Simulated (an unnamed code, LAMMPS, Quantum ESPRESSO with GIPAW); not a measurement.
# From local structure to NMR parameters in P6Ba2Sr2O19

The model is a phosphate glass of 29 atoms, P6Ba2Sr2O19, relaxed by DFT.

```csv
atom,surroundings,further,mean bond (Å),bridge angle (°)
P1,Q3,next 3 P,1.561,135
P2,Q1,next 1 P,1.574,132
P3,Q1,next 1 P,1.585,133
P4,Q1,next 1 P,1.576,135
P5,Q1,next 1 P,1.567,135
P6,Q3,next 3 P,1.558,133
Ba7,Ba[6],-,2.790,-
Ba8,Ba[7],-,2.837,-
O11,non-bridging P-O,"near 1 Ba, 1 Sr",1.527,-
O12,bridging P-O-P,-,1.646,132
O13,non-bridging P-O,"near 1 Ba, 1 Sr",1.532,-
O14,bridging P-O-P,-,1.640,135
O15,non-bridging P-O,near 2 Ba,1.523,-
O16,non-bridging P-O,"near 1 Ba, 1 Sr",1.509,-
O17,bridging P-O-P,near 1 Sr,1.662,133
O18,non-bridging P-O,"near 1 Ba, 1 Sr",1.490,-
O19,non-bridging P-O,"near 1 Ba, 1 Sr",1.510,-
O20,non-bridging P-O,"near 1 Ba, 1 Sr",1.525,-
O21,non-bridging P-O,near 2 Sr,1.522,-
O22,non-bridging P-O,"near 1 Ba, 1 Sr",1.519,-
O23,non-bridging P-O,"near 1 Ba, 1 Sr",1.530,-
O24,non-bridging P-O,"near 1 Ba, 1 Sr",1.518,-
O25,non-bridging P-O,near 2 Sr,1.519,-
O26,bridging P-O-P,-,1.654,135
O27,non-bridging P-O,near 1 Sr,1.484,-
O28,bridging P-O-P,-,1.619,134
O29,non-bridging P-O,near 2 Ba,1.532,-
```

**Question.** What NMR parameters does DFT with PBE give for these sites (GIPAW shieldings, PAW field gradients)?

Shifts follow from reference lines fitted to measured solids with this functional and these files. 31P: δ = (280.8 − σ) / 1.327, zero at 85 % H3PO4, fitted to 6 measured sites in AlPO4, BPO4, CaHPO4·2H2O, GaPO4, Li3PO4 and NH4H2PO4, with a scatter of 0.93 ppm (standard error over the points kept). Those crystals were relaxed in atoms and cell by the unnamed code on the PAW set used for this model (soft_1). The σ that goes into the line is σ_iso plus the shape term of a spherical sample, 8.2 ppm here. Of the shifts, some of 31P (fitted from -29.55 to 10.8 ppm) lie beyond the fitted range, where the error can exceed the scatter.

σ_iso holds no macroscopic shape term. C_Q is for 137Ba and 17O.

```
atom  σ_iso (ppm)  span (ppm)  δ_iso (ppm)  C_Q (MHz)   η_Q
  P1        316.0       228.0        -32.8          -     -
  P2        286.0       181.6        -10.2          -     -
  P3        274.5       185.7         -1.5          -     -
  P4        284.5       198.2         -9.0          -     -
  P5        290.5       164.7        -13.6          -     -
  P6        312.6       209.3        -30.2          -     -
 Ba7         5304         315            -      111.2  0.05
 Ba8         5276         343            -      -92.6  0.30
 O11         95.6        35.6            -      -5.28  0.08
 O12        109.6       110.3            -      -8.21  0.48
 O13         93.7        83.5            -      -5.39  0.11
 O14        108.9       124.2            -      -8.59  0.31
 O15         89.0       100.8            -      -5.62  0.16
 O16        124.2       125.7            -      -5.54  0.35
 O17        114.2       116.7            -      -8.01  0.44
 O18        128.5        66.6            -      -5.40  0.33
 O19        130.1       110.3            -      -5.36  0.35
 O20         89.8       123.5            -      -5.25  0.05
 O21        112.4        84.2            -      -5.51  0.04
 O22        113.2       174.5            -      -5.79  0.21
 O23        100.1        73.8            -      -5.57  0.23
 O24         97.9        45.7            -      -5.43  0.23
 O25        120.1       101.8            -      -5.62  0.13
 O26        106.9        87.2            -      -8.55  0.30
 O27        134.3        85.8            -      -5.42  0.09
 O28        120.2        98.1            -      -8.59  0.44
 O29         79.9       111.4            -      -5.68  0.22
```

The mean 31P shift falls with the number of bridging anions, by 11 ppm per bridge from Q1 to Q3, the order on which Qn assignments rest, though with so few atoms angles weigh in as well. Non-bridging oxygens have smaller couplings than bridging ones (mean P_Q 5.5 against 8.6 MHz), as their bonds to the modifiers are more ionic. Over the 14 sites of class non-bridging P-O, σ_iso falls with the mean bond length, by 10 ppm for each 0.01 Å (correlation -0.83). The shares of structural units belong to this one small cell, cooled at 10 K/ps, and are not those of a real glass; strain and the lack of motion tend to raise C_Q of tetrahedral and modifier sites. In tests on four oxide crystals this set-up gave field gradients 4 to 9 % above those of a second PAW code at oxygen, and 6 % below at Al in corundum. Spin-orbit coupling is missing, which matters for the heavy atoms and their light neighbours. Semilocal functionals place the empty d states of Ba and Sr too low, which deshields neighbouring O and F too much. The k mesh (2×2×2, shifted) is coarse and was not converged for this cell.

Wall times in the study that this comes from, which may hold more runs than are used here (PBE, Ba2Sr2P6O19, 29 atoms, k-mesh 2×2×2), on shared hosts:

| program | run | cutoff | hardware | wall time |
| --- | --- | --- | --- | --- |
| unnamed code | SCF and fields at the nuclei | 420 eV | 4 threads of Arm Neoverse V1 | 17 s |

Each time is that of one step. Some steps read the files of earlier runs, which need not all be listed here.

[Logs are printed without paths, hosts, clocks, repeated set-up lines and the standing remarks that a program may print on its own settings, such as how far it seeks lower states.]

[Hosts, paths, dates, database ids (printed as entryN), source tags and the programs' standing remarks are cut or masked in the printed files.]

[Where a shifted k mesh is named, it is that of the shielding runs; field gradients and relaxations by the unnamed code can have run on the unshifted mesh.]

[This study's Quantum ESPRESSO runs used a patched development version (8.0dev).]
